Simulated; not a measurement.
## Collinear magnetic orders of 1 ML Co on Ir(111), fcc site, 2 substrate layers

A self-consistent run ends on one state, which hangs on the start. Several orders of 1 ML Co on Ir(111), fcc site, 2 substrate layers are therefore started and their energies compared.

Calculated with an electronic-structure code; PBEsol; plane-wave spin-polarised DFT, collinear, PAW, relaxation of atoms; PAW set soft_1.

### Step 1. Starting point

The cell holds 3 atoms: 2 Ir and 1 Co. Cell: a = 2.709 Å, b = 2.709 Å, c = 18.295 Å, α = 90.0°, β = 90.0°, γ = 120.0°. pseudomorphic film on the measured substrate lattice, hard-sphere layer spacings, unrelaxed, 14 A of vacuum. Vacuum lies along c.

### Step 2. A first, coarse relaxation

The free atoms are relaxed at fixed cell.

Contents of input.yaml:

```yaml
crystal:
  lattice:
    - [2.709068, 0.0, 0.0]
    - [-1.354534, 2.346121, 0.0]
    - [0.0, 0.0, 18.29455]
  atoms:
    - { symbol: Ir, position: [0.0, 0.0, 0.382628] }
    - { symbol: Ir, position: [0.666667, 0.333333, 0.503535] }
    - { symbol: Co, position: [0.333333, 0.666667, 0.617372], spin: 2.0 }
magnetization:
  spin_polarized: true
kpoints:
  mp_grid: { grid: [10, 10, 1] }
hamiltonian:
  xc: pbesol
  pseudopotentials: { kind: paw, paw: { folder: soft_1 }, xc_functional: pbe }
scf:
  occupations: { method: fermi_dirac, width: 0.1 }
  lower_state_search: "off"
relax:
  adjacent_minimum: "off"
  f_tol: 0.05
  max_steps: 40
```

The run is started by

```
> dft run input.yaml --threads 4 --pin off --max-ram 8192MiB --backend cpu --events-out ev --progress --plain --runs-dir out
```

Numbers of over 12 decimals in the logs are rounded to 6 here.

What it wrote:

```text
Warning: the atoms were moved onto the symmetric positions of the space group found under crystal.symmetry.tolerance 1.0e-5 (fractional; no operation is sought that the atoms, as they stand in a round, miss by more than twice it, and no atom is moved by as much as it), and the run uses the moved positions. Before a round's move an operation carried an atom to 2.71e-6 Å from where it should land, the largest such dist [...]
Engine: dft, aarch64-unknown-linux-gnu
Pseudopotentials: kind: paw
Pseudopotential: Ir, paw, valence charge 17, recommended cutoff 420 eV (normal), soft_1/Ir.paw
Pseudopotential: Co, paw, valence charge 17, recommended cutoff 420 eV (normal), soft_1/Co.paw
Functional definition: PBEsol
  exchange = pbesol_x
  correlation = pbesol_c
Crystal: 3 atoms, lattice volume = 116.277 Å³
Basis set: ecut = 420 eV, 2311 PW (Γ), exchange–correlation on 40×40×250 points (8 copies of the dense FFT grid, shifted against one another)
Bands: 32, of which v1, the nominal top of the filled ones, is band 26 counted from 1 (25 counted from 0)
Symmetry: 6 space group operations
Space group: P3m1 (ITA 156), of the structure as read, at distance tolerance 4.9e-5 Å
Magnetic group: BNS 156.49 (UNI 1279), of the structure as read, at distance tolerance 4.9e-5 Å
k-points: 14 of 100 (time reversal used)
Non-local potential: Ir, projectors of the file, l = 0: 3, l = 1: 2, l = 2: 2, l = 3: 1
Non-local potential: Co, projectors of the file, l = 0: 3, l = 1: 2, l = 2: 3, l = 3: 1
PAW form: soft (Blöchl's): semilocal exchange-correlation on the pseudo side does not see the compensation charge
PAW frozen core: Ir, regenerated for the run's functional, and the local potential with it (the file was generated under x = pbe(κ = 0.804, μ = 0.219515), c = pbe(β = 0.066725))
PAW frozen core: Co, regenerated for the run's functional, and the local potential with it (the file was generated under x = pbe(κ = 0.804, μ = 0.219515), c = pbe(β = 0.066725))
PAW one-centre angular grid: Ir, 590 points (default); XC on 64 Gauss nodes
PAW one-centre angular grid: Co, 590 points (default); XC on 64 Gauss nodes
Initial density: superposition of atomic densities (neutral atoms: chi_scale 0, normalization atom)
Starting moments: Σ|m| = 2 μB on 1 of 3 sites
Initial wavefunctions: pseudopotential atomic-orbital guess
Functional: x = pbesol(κ = 0.804, μ = 0.123457), c = pbesol(β = 0.046)
SCF iter   1: F=—  HF=-28692.964383 eV  |F-HF|=—  |Δ(HF+E_count)|=         —  Δρ=1.17e-1 (↑3.22e-2 ↓1.17e-1)  dr2=6.53e1  dr2_m=2.41e0  M=0.765 μB ∫|m|=0.909 μB  β_m=0.30  ethr=3.10e-3  ⟨swp⟩=8.4  Hψ=4506  notcnv=0
preconditioner: auto → LDOS  [metal: Δε(μ)=0.010 eV  Ē_g=6.664 eV  σ=0.100 eV  W_gap=0.03  n_scr=12 (ndim 8)  ℏωp=17.9 eV  f_vac=0.564  D(μ)=3.86/eV (n_scr^D=14)]
spin=Collinear: LDOS preconditioning applied to the charge; magnetization (m = ρ↑ − ρ↓) channel mixes plain (no charge-response kernel on spin).
SCF iter   2: F=—  HF=-28692.258742 eV  |F-HF|=—  |Δ(HF+E_count)|=   7.06e-1  Δρ=8.30e-2 (↑3.13e-2 ↓8.30e-2)  dr2=4.66e1  dr2_m=8.37e-1  M=0.824 μB ∫|m|=1.010 μB  β_m=0.30  ethr=3.10e-3  ⟨swp⟩=3.5  Hψ=1630  notcnv=0  defer=4
SCF iter   3: F=—  HF=-28691.516196 eV  |F-HF|=—  |Δ(HF+E_count)|=   7.43e-1  Δρ=1.75e-2 (↑1.67e-2 ↓1.75e-2)  dr2=1.07e0  dr2_m=1.93e-1  M=1.520 μB ∫|m|=1.734 μB  β_m=1.00  ethr=3.10e-3  ⟨swp⟩=3.5  Hψ=1662  notcnv=0  defer=4
SCF iter   4: F=—  HF=-28691.437225 eV  |F-HF|=—  |Δ(HF+E_count)|=   7.90e-2  Δρ=1.00e-2 (↑1.00e-2 ↓8.80e-3)  dr2=9.64e-1  dr2_m=3.44e-3  M=1.500 μB ∫|m|=1.818 μB  β_m=1.00  ethr=2.09e-3  ⟨swp⟩=3.4  Hψ=1599  notcnv=0  defer=4
SCF iter   5: F=—  HF=-28691.489739 eV  |F-HF|=—  |Δ(HF+E_count)|=   5.25e-2  Δρ=1.96e-2 (↑5.81e-3 ↓1.96e-2)  dr2=1.01e0  dr2_m=1.54e-1  M=1.734 μB ∫|m|=2.090 μB  β_m=1.00  ethr=1.89e-3  ⟨swp⟩=2.0  Hψ=1000  notcnv=0  defer=4
[...]
Mixer restart at iter 15: flushing history
spin-set hold released at iteration 15 (site moments' squared step at or under half its running peak, from the soft ceiling on): the magnetisation degrees of freedom join the quasi-Newton model from the next iteration; the mixer history was flushed
SCF iter  16: F=—  HF=-28691.550894 eV  |F-HF|=—  |Δ(HF+E_count)|=   6.65e-4  Δρ=6.53e-4 (↑1.57e-4 ↓6.53e-4)  dr2=1.14e-3  dr2_m=1.63e-4  M=1.772 μB ∫|m|=2.273 μB  β_m=0.65  ethr=7.53e-7  ⟨swp⟩=2.0  Hψ=1208  notcnv=0  defer=4
SCF iter  17: F=—  HF=-28691.551513 eV  |F-HF|=—  |Δ(HF+E_count)|=   6.19e-4  Δρ=9.72e-4 (↑2.29e-4 ↓9.72e-4)  dr2=2.61e-3  dr2_m=3.59e-4  M=1.779 μB ∫|m|=2.283 μB  β_m=0.82  ethr=7.53e-7  ⟨swp⟩=2.0  Hψ=1652  notcnv=0  defer=4
SCF iter  18: F=—  HF=-28691.551659 eV  |F-HF|=—  |Δ(HF+E_count)|=   1.47e-4  Δρ=5.19e-4 (↑1.77e-4 ↓5.19e-4)  dr2=4.51e-4  dr2_m=4.03e-5  M=1.775 μB ∫|m|=2.288 μB  β_m=0.80  ethr=7.53e-7  ⟨swp⟩=1.7  Hψ=1245  notcnv=0  defer=4
SCF iter  19: F=—  HF=-28691.551706 eV  |F-HF|=—  |Δ(HF+E_count)|=   4.66e-5  Δρ=5.62e-4 (↑2.81e-4 ↓5.62e-4)  dr2=6.82e-4  dr2_m=2.25e-5  M=1.780 μB ∫|m|=2.294 μB  β_m=0.56  ethr=7.53e-7  ⟨swp⟩=2.1  Hψ=1665  notcnv=0  defer=4
SCF iter  20: F=—  HF=-28691.551665 eV  |F-HF|=—  |Δ(HF+E_count)|=   4.14e-5  Δρ=2.85e-4 (↑1.28e-4 ↓2.85e-4)  dr2=1.82e-4  dr2_m=6.81e-6  M=1.779 μB ∫|m|=2.293 μB  β_m=0.52  ethr=7.53e-7  ⟨swp⟩=1.6  Hψ=994  notcnv=0  defer=4
SCF iter  21: F=-28691.551643 eV  HF=-28691.551653 eV  |F-HF|=1.01e-5  |Δ(HF+E_count)|=   1.16e-5  Δρ=5.79e-5 (↑4.87e-5 ↓5.79e-5)  dr2=1.00e-5  dr2_m=5.56e-8  M=1.777 μB ∫|m|=2.292 μB  ethr=1.23e-7  ⟨swp⟩=3.8  Hψ=3197  notcnv=0
SCF 1 converged in 21 iterations: F = -28691.551643 eV  dr2 = 1.00e-5
[...]
relax step   1: F+E_penalty+E_count = -28691.55164299 eV  Δ(F+E_penalty+E_count) = +0.000e0 eV  max|allowed force component| = 9.154e-1 eV/Å  Δτ_max = 0.0000 Å  (21 SCF iters, dr2 threshold 6.25e-5 eV, accepted)
[...]
relax step   2: F+E_penalty+E_count = -28691.58324380 eV  Δ(F+E_penalty+E_count) = -3.160e-2 eV  max|allowed force component| = 9.146e-1 eV/Å  Δτ_max = 0.1166 Å  (7 SCF iters, dr2 threshold 5.24e-5 eV, accepted)
[...]
relax step   4: F+E_penalty+E_count = -28691.61541277 eV  Δ(F+E_penalty+E_count) = -1.311e-3 eV  max|allowed force component| = 1.638e-2 eV/Å  Δτ_max = 0.0070 Å  (7 SCF iters, dr2 threshold 2.75e-6 eV, accepted)
[...]
relax step   5: F+E_penalty+E_count = -28691.61541293 eV  Δ(F+E_penalty+E_count) = -1.549e-7 eV  max|allowed force component| = 1.639e-2 eV/Å  Δτ_max = 0.0000 Å  (3 SCF iters, accepted)
SCF converged after 3 iterations
Magnetization: 1.6904 μB (26.3452 up, 24.6548 down)
Absolute magnetization: 2.2091 μB (∫|ρ↑−ρ↓|, with the PAW one-centre terms)
Spin contamination: 0.2606 ħ² per cell (⟨S²⟩ above its minimum at these occupations)
Per-site moments (μB) at R_I (Å): [(-0.164851, 1.107759), (0.149080, 1.036886), (1.747162, 1.036886)]
Free energy (F): -28691.615413 eV
Harris-Foulkes:  -28691.615413 eV  (|F-HF|=3.22e-9)
Internal energy: -28691.498111 eV  (E = F + TS)
E sigma→0 (E₀):  -28691.556762 eV
Entropy (-TS):   -0.117302 eV (-39.101 meV/atom)
Fermi energy:    4.561427 eV
--- Per-component energies (eV) ---
  E_band       = -1355.349518
  E_kinetic    = 1366.983846
  E_local      = -56009.827546  (includes V_loc(G=0)·N_el)
  E_nonlocal   = 824.696933
  E_hartree    = 27105.210938
  E_xc         = -545.832252
  E_vxc        = -625.936934  (∫ρ·V_xc dr)
  E_paw        = -19800.202896  (= ΣΔE_a)
  E_vpaw       = -1121.669254  (= ΣTr[D̂ρ^β])
  E_aug_tail   = 0.000697  (compensation charges beyond the density's cutoff)
  E_ewald      = 18366.753053
  E_core_change = 0.719116  (= ΣΔE_core)
  E_smearing   = -0.117302  (= −TS)
  E_closure    = 0.000000  (closes the sum)
  Σ components = -28691.615413   (vs F -28691.615413, Δ=0.00e0)
--- Forces (eV/Å), atoms counted from 1 ---
  atom   1  Ir     0.00000000     0.00000000    -0.00271546
  atom   2  Ir     0.00000000    -0.00000000     0.01636619
  atom   3  Co    -0.00000000    -0.00000000    -0.01373524
  max |Σ_I F_I| component: 8.45e-5 eV/Å
--- Relaxed structure (5 steps of the walk, 5 accepted, 0 SCFs on fresh bases) ---
  F+E_penalty+E_count = -28691.61541293 eV   max|allowed force component| = 1.639e-2 eV/Å
  atoms:
    - { symbol: Ir, position: [3.93242671514683e-18, 0, 0.385775] }
    - { symbol: Ir, position: [0.666667, 0.333333, 0.505099] }
    - { symbol: Co, position: [0.333333, 0.666667, 0.612660] }
```

Elapsed: 12 s, on 4 threads of Arm Neoverse V1, shared host; peak memory 0.43 GiB; 45 s of CPU time.

Relaxation path:

| step | energy less that of the first step (eV) | largest force component (eV/Å) |
| --- | --- | --- |
| 1 | 0.0000 | 0.9154 |
| 2 | -0.0316 | 0.9146 |
| 3 | -0.0625 | 0.2098 |
| 4 | -0.0638 | 0.0164 |
| 5 | -0.0638 | 0.0164 |

The run keeps the 6 symmetry operations that it works with, so distortions that break them were not tested.

The atoms that moved most (Å):

```csv
atom,dx,dy,dz,length
Co3,0.000,0.000,-0.086,0.086
Ir1,0.000,0.000,0.058,0.058
Ir2,0.000,0.000,0.029,0.029
```

Final coordinates:

```
Ir Co
1.0
     2.70907    0.00000    0.00000
    -1.35453    2.34612    0.00000
     0.00000    0.00000   18.29455
Ir Co
2 1
Direct
  0.00000 0.00000 0.38578
  0.66667 0.33333 0.50510
  0.33333 0.66667 0.61266
```

The relaxation ends 21 meV an atom lower, with a largest force component of 0.016 eV/Å.

### Step 3. Relaxing the structure

Starting from the last geometry, the atoms are relaxed further.

input.yaml, the sections that differ from step 2:

```yaml
crystal:
  lattice:
    - [2.70906759, 0.0, 0.0]
    - [-1.3545338, 2.34612135, 0.0]
    - [0.0, 0.0, 18.29455]
  atoms:
    - { symbol: Ir, position: [0.0, 0.0, 0.38577502] }
    - { symbol: Ir, position: [0.66666667, 0.33333333, 0.50509949] }
    - { symbol: Co, position: [0.33333333, 0.66666667, 0.61266049], spin: 2.0 }
kpoints:
  mp_grid: { grid: [16, 16, 1] }
relax:
  adjacent_minimum: "off"
  f_tol: 0.01
  max_steps: 60
# magnetization, hamiltonian, scf: as in step 2
```

What it wrote:

```text
[...]
Crystal: 3 atoms, lattice volume = 116.277 Å³
Basis set: ecut = 420 eV, 2311 PW (Γ), exchange–correlation on 40×40×250 points (8 copies of the dense FFT grid, shifted against one another)
Bands: 32, of which v1, the nominal top of the filled ones, is band 26 counted from 1 (25 counted from 0)
Symmetry: 6 space group operations
[...]
k-points: 30 of 256 (time reversal used)
[...]
Starting moments: Σ|m| = 2 μB on 1 of 3 sites
[...]
SCF iter   1: F=—  HF=-28693.103822 eV  |F-HF|=—  |Δ(HF+E_count)|=         —  Δρ=1.16e-1 (↑3.12e-2 ↓1.16e-1)  dr2=6.24e1  dr2_m=2.40e0  M=0.801 μB ∫|m|=0.904 μB  β_m=0.30  ethr=3.10e-3  ⟨swp⟩=8.8  Hψ=9890  notcnv=0
[...]
SCF iter  13: F=—  HF=-28691.604362 eV  |F-HF|=—  |Δ(HF+E_count)|=   1.87e-3  Δρ=9.02e-4 (↑5.15e-4 ↓9.02e-4)  dr2=6.78e-3  dr2_m=4.88e-5  M=1.749 μB ∫|m|=2.137 μB  β_m=0.30  ethr=1.63e-6  ⟨swp⟩=1.7  Hψ=2190  notcnv=0  defer=9
[...]
spin-set hold released at iteration 13 (site moments contracting): the magnetisation degrees of freedom join the quasi-Newton model from the next iteration; the mixer history was flushed
SCF iter  14: F=—  HF=-28691.605664 eV  |F-HF|=—  |Δ(HF+E_count)|=   1.30e-3  Δρ=5.72e-4 (↑5.72e-4 ↓1.66e-4)  dr2=1.22e-3  dr2_m=1.23e-4  M=1.757 μB ∫|m|=2.149 μB  β_m=0.65  ethr=1.63e-6  ⟨swp⟩=1.9  Hψ=2236  notcnv=0  defer=9
[...]
SCF iter  20: F=-28691.607648 eV  HF=-28691.607649 eV  |F-HF|=1.44e-6  |Δ(HF+E_count)|=   1.56e-6  Δρ=2.25e-5 (↑1.76e-5 ↓2.25e-5)  dr2=2.19e-6  dr2_m=1.67e-7  M=1.780 μB ∫|m|=2.197 μB  ethr=4.90e-9  ⟨swp⟩=3.9  Hψ=8179  notcnv=0
SCF 1 converged in 20 iterations: F = -28691.607648 eV  dr2 = 2.19e-6
[...]
relax step   1: F+E_penalty+E_count = -28691.60764774 eV  Δ(F+E_penalty+E_count) = +0.000e0 eV  max|allowed force component| = 2.068e-2 eV/Å  Δτ_max = 0.0000 Å  (20 SCF iters, dr2 threshold 2.50e-6 eV, accepted)
[...]
relax step   2: F+E_penalty+E_count = -28691.60764490 eV  Δ(F+E_penalty+E_count) = +2.839e-6 eV  max|allowed force component| = 2.371e-2 eV/Å  Δτ_max = 0.0030 Å  (6 SCF iters, rejected (line search))
[...]
relax step   4: F+E_penalty+E_count = -28691.60764380 eV  Δ(F+E_penalty+E_count) = +6.063e-6 eV  max|allowed force component| = 2.428e-2 eV/Å  Δτ_max = 0.0030 Å  (6 SCF iters, rejected (line search))
[...]
relax step   5: F+E_penalty+E_count = -28691.60767189 eV  Δ(F+E_penalty+E_count) = -2.202e-5 eV  max|allowed force component| = 9.315e-4 eV/Å  Δτ_max = 0.0014 Å  (5 SCF iters, accepted)
SCF converged after 5 iterations
Magnetization: 1.7810 μB (26.3905 up, 24.6095 down)
Absolute magnetization: 2.2001 μB (∫|ρ↑−ρ↓|, with the PAW one-centre terms)
[...]
Per-site moments (μB) at R_I (Å): [(-0.128656, 1.108402), (0.172105, 1.037043), (1.759156, 1.037043)]
Free energy (F): -28691.607672 eV
[...]
Internal energy: -28691.485312 eV  (E = F + TS)
E sigma→0 (E₀):  -28691.546492 eV
Entropy (-TS):   -0.122359 eV (-40.786 meV/atom)
Fermi energy:    4.576658 eV
[...]
--- Forces (eV/Å), atoms counted from 1 ---
  atom   1  Ir    -0.00000000    -0.00000000     0.00002468
  atom   2  Ir    -0.00000000     0.00000000    -0.00090167
  atom   3  Co    -0.00000000     0.00000000     0.00095874
  max |Σ_I F_I| component: 8.18e-5 eV/Å
--- Relaxed structure (5 steps of the walk, 3 accepted, 0 SCFs on fresh bases) ---
  F+E_penalty+E_count = -28691.60767189 eV   max|allowed force component| = 9.315e-4 eV/Å
  atoms:
    - { symbol: Ir, position: [0, 0, 0.385696] }
    - { symbol: Ir, position: [0.666667, 0.333333, 0.505126] }
    - { symbol: Co, position: [0.333333, 0.666667, 0.612713] }
```

The job ended after 24 s (4 threads; peak memory 0.5 GiB; 91 s of CPU time).

Hardly anything moved in the relaxation; the energy changed by under 0.2 meV an atom.

[end of part 1 of 2]

[Logs and program files are shortened in this print: banners, set-up blocks, solver, clock and traceback lines can be left out without a mark of their own.]

[Logs are printed without paths, hosts, clocks, repeated set-up lines and the standing remarks that a program may print on its own settings, such as how far it seeks lower states.]

[Hosts, paths, dates, database ids (printed as entryN), source tags and the programs' standing remarks are cut or masked in the printed files.]

[Where a cell is said to come from a database of computed structures, the database is the Materials Project.]
